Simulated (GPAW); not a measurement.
# Mg/Rh(100): work function by functional and basis, part 2 of 2

Aim: the work function of both faces of Mg/Rh(100), and its spread over functionals and bases.

GPAW 26.7.0; GPAW, PAW setups; slab in vacuum, relaxation (the session's first sound run).

So far, upper work function (eV): step 2 (relaxing the atoms, PBE, GPAW) 4.09; step 5 (OptPBE vdW: xc = "optPBE-vdW", GPAW, PAW setups, GPAW) 4.18; step 6 (self-consistent run: xc = "revPBE") 4.03; step 7 (self-consistent run: xc = "vdW-DF2", GPAW, PAW setups, GPAW) 4.17; step 8 (self-consistent run: xc = "RPBE") 4.03.

## 9. Real-space grid: mode = "fd"

A real-space grid is a second complete basis, so it checks the plane-wave result.

run.py

```python
import json
import numpy as np
from ase import Atoms
from gpaw import GPAW

slab = Atoms(
    ['Rh', 'Rh', 'Rh', 'Rh', 'Mg'],
    positions=[
        [1.34350, 1.34350, 8.00000],
        [0.00000, 0.00000, 9.90000],
        [1.34350, 1.34350, 11.85396],
        [0.00000, -0.00000, 13.75292],
        [1.34350, 0.00000, 16.05312]],
    cell=[[2.68701, 0.0, 0.0], [0.0, 2.68701, 0.0], [0.0, 0.0, 24.35044]],
    pbc=[True, True, False])

slab.calc = GPAW(mode='fd', h=0.18, xc='PBE', kpts={'size': (12, 12, 1), 'gamma': True},
                 occupations={'name': 'fermi-dirac', 'width': 0.1}, nbands='200%',
                 convergence={'density': 1e-05}, maxiter=200,
                 poissonsolver={'dipolelayer': 'xy'},
                 symmetry={'tolerance': 1e-3}, txt='slab.txt')
result = {}
energy = slab.get_potential_energy()
fermi = slab.calc.get_fermi_level()
v = slab.calc.get_electrostatic_potential().mean((0, 1)) - fermi
n = slab.calc.get_pseudo_density().mean((0, 1))
L = slab.cell[2, 2]
z = np.arange(len(v)) * L / len(v)
low, high = slab.positions[:, 2].min(), slab.positions[:, 2].max()
below, above = np.interp([low - 5.8, high + 5.8], z, v)
slopes = [np.interp(x, z, np.gradient(v, z)) for x in (low - 5.8, high + 5.8)]
eps = np.array([[slab.calc.get_eigenvalues(k, s) for k in range(len(slab.calc.get_ibz_k_points()))]
                for s in range(slab.calc.get_number_of_spins())]) - fermi
top, bottom = eps[eps < 0].max(), eps[eps > 0].min()
dipole = slab.get_dipole_moment()[2]
print(f'energy {energy:.4f} eV, Fermi level {fermi:.4f} eV, dipole {dipole:.5f} e A')
print(f'potential 5.8 A off the faces, from the Fermi level: lower {below:.4f} eV, upper {above:.4f} eV')
print(f'slope of the potential there: lower {slopes[0]:.5f}, upper {slopes[1]:.5f} eV/A')
print(f'nearest levels on the mesh: {top:.4f} and {bottom:.4f} eV')
print('magnetic moment', round(slab.get_magnetic_moment(), 3))
result.update(energy=energy, fermi=fermi, dipole=dipole, below=below, above=above, slopes=slopes, edges=[top, bottom],
              z=z.tolist(), v=v.tolist(), n=n.tolist(), positions=slab.positions.tolist(),
              forces=slab.get_forces(apply_constraint=False).tolist(), moments=slab.get_magnetic_moments().tolist())
json.dump(result, open('result.json', 'w'))
```

Started as:

```bash
OMP_NUM_THREADS=1 OPENBLAS_NUM_THREADS=1 python run.py
```

Run time: 52 min. Hardware: 1 thread of Arm Neoverse V1, shared host; peak memory 2.6 GiB.

Numbers from this step:

| Item | Value |
| --- | --- |
| dipole along the normal | 0.03846 e·Å |
| levels nearest the Fermi level on the mesh | -0.001062, 0.002565 eV from the Fermi level |
| upper work function | 4.090 eV |
| lower work function | 5.054 eV |

The electrostatic potential energy of an electron (without an applied field's), less the Fermi level, planar mean by z:

| z (Å) | electrostatic potential energy of an electron (without an applied field's), less the Fermi level, planar mean (eV) |
| --- | --- |
| 0.0 | 4.57 |
| 0.5 | 5.05 |
| 1.0 | 5.05 |
| 1.5 | 5.05 |
| 2.0 | 5.05 |
| 2.5 | 5.05 |
| 3.0 | 5.05 |
| 3.5 | 5.05 |
| 4.0 | 5.05 |
| 4.5 | 5.05 |
| 5.0 | 5.03 |
| 5.5 | 4.97 |
| 6.0 | 4.77 |
| 6.5 | 4.00 |
| 7.0 | 1.10 |
| 7.5 | -9.37 |
| 8.0 | -21.6 |
| 8.5 | -9.86 |
| 9.0 | -2.98 |
| 9.5 | -13.4 |
| 10.0 | -21.3 |
| 10.5 | -7.36 |
| 11.0 | -2.99 |
| 11.5 | -14.9 |
| 12.0 | -20.6 |
| 12.5 | -6.47 |
| 13.0 | -4.32 |
| 13.5 | -17.7 |
| 14.0 | -17.7 |
| 14.5 | -3.03 |
| 15.0 | 0.387 |
| 15.5 | -4.66 |
| 16.0 | -12.6 |
| 16.5 | -7.19 |
| 17.0 | -0.630 |
| 17.5 | 2.34 |
| 18.0 | 3.50 |
| 18.5 | 3.90 |
| 19.0 | 4.03 |
| 19.5 | 4.07 |
| 20.0 | 4.08 |
| 20.5 | 4.09 |
| 21.0 | 4.09 |
| 21.5 | 4.09 |
| 22.0 | 4.09 |
| 22.5 | 4.09 |
| 23.0 | 4.09 |
| 23.5 | 4.09 |
| 24.0 | 4.09 |

The upper face's work function is 4.090 eV, against 4.090 eV in the first plane-wave PBE run at this geometry.

## 10. The ladder

Times are for 1 thread of Arm Neoverse V1, shared host. The series side by side:

| no. | run | upper work function (eV) | lower work function (eV) | time | memory (GiB) |
| --- | --- | --- | --- | --- | --- |
| 1 | pw | 4.090 | 5.055 | 7.4 min | 0.38 |
| 2 | LDA | 4.220 | 5.437 | 7.3 min | 0.38 |
| 3 | optPBE vdW | 4.178 | 5.228 | 7.8 min | 0.5 |
| 4 | revPBE | 4.029 | 4.901 | 8.2 min | 0.38 |
| 5 | vdW DF2 | 4.174 | 5.399 | 8.9 min | 0.5 |
| 6 | RPBE | 4.028 | 4.878 | 8.3 min | 0.38 |
| 7 | fd | 4.090 | 5.054 | 52 min | 2.6 |

## 11. Atomic orbitals

Atom-centred orbitals end a few angstrom from the surface, which tests how much the density's tail matters.

Edit run.py of step 9 so:

```diff
@@ -16,4 +16,4 @@
 
-slab.calc = GPAW(mode='fd', h=0.18, xc='PBE', kpts={'size': (12, 12, 1), 'gamma': True},
-                 occupations={'name': 'fermi-dirac', 'width': 0.1}, nbands='200%',
+slab.calc = GPAW(mode='lcao', basis='dzp', h=0.18, xc='PBE', kpts={'size': (12, 12, 1), 'gamma': True},
+                 occupations={'name': 'fermi-dirac', 'width': 0.1}, nbands='120%',
                  convergence={'density': 1e-05}, maxiter=200,
```

Run time: 76 min. Hardware: 1 thread; peak memory 0.54 GiB.

The run was cut off at its time limit.

## 12. Side by side

Results and costs are gathered.

This step: comparison of work functions, dipole and cost (GPAW 26.7.0).

Ladder, by row:

| step | code | work function, upper (eV) | work function, lower (eV) | dipole (e Å) | wall time (s) | peak memory (GiB) | threads |
| --- | --- | --- | --- | --- | --- | --- | --- |
| pw | GPAW | 4.09 | 5.055 | 0.03852 | 445.1 | 0.38 | 1 |
| LDA | GPAW | 4.22 | 5.437 | 0.04855 | 439.8 | 0.38 | 1 |
| optPBE-vdW | GPAW | 4.178 | 5.228 | 0.0419 | 470.2 | 0.5 | 1 |
| revPBE | GPAW | 4.029 | 4.901 | 0.03481 | 494.9 | 0.38 | 1 |
| vdW-DF2 | GPAW | 4.174 | 5.399 | 0.04889 | 533.2 | 0.5 | 1 |
| RPBE | GPAW | 4.028 | 4.878 | 0.03393 | 495.3 | 0.38 | 1 |
| fd | GPAW | 4.09 | 5.054 | 0.03846 | 3111 | 2.58 | 1 |

## 13. What came out

| Quantity | Value |
| --- | --- |
| work function, upper and lower face | 4.090 and 5.055 eV |
| dipole along the normal | 0.0385 e Å |

**Reading.** With plane waves and PBE the work function is 4.09 eV on the upper face and 5.06 eV on the lower. The two faces differ by 0.97 eV, the step that the slab's dipole makes (e p/(ε0 A) gives 0.97 eV), so the dipole layer is needed. Over the sound runs of the table the upper face's work function spans 4.028 (RPBE) to 4.220 eV (LDA). The cell of 7.22 Å² holds one Mg, started on one chosen site; other sites and coverages weren't tried. The in-plane lattice was kept as typed, which isn't the functional's own and leaves some strain; spin-orbit coupling and temperature are left out.

[Logs are printed without paths, hosts, clocks, repeated set-up lines and the standing remarks that a program may print on its own settings, such as how far it seeks lower states.]

[Hosts, paths, dates, database ids (printed as entryN), source tags and the programs' standing remarks are cut or masked in the printed files.]
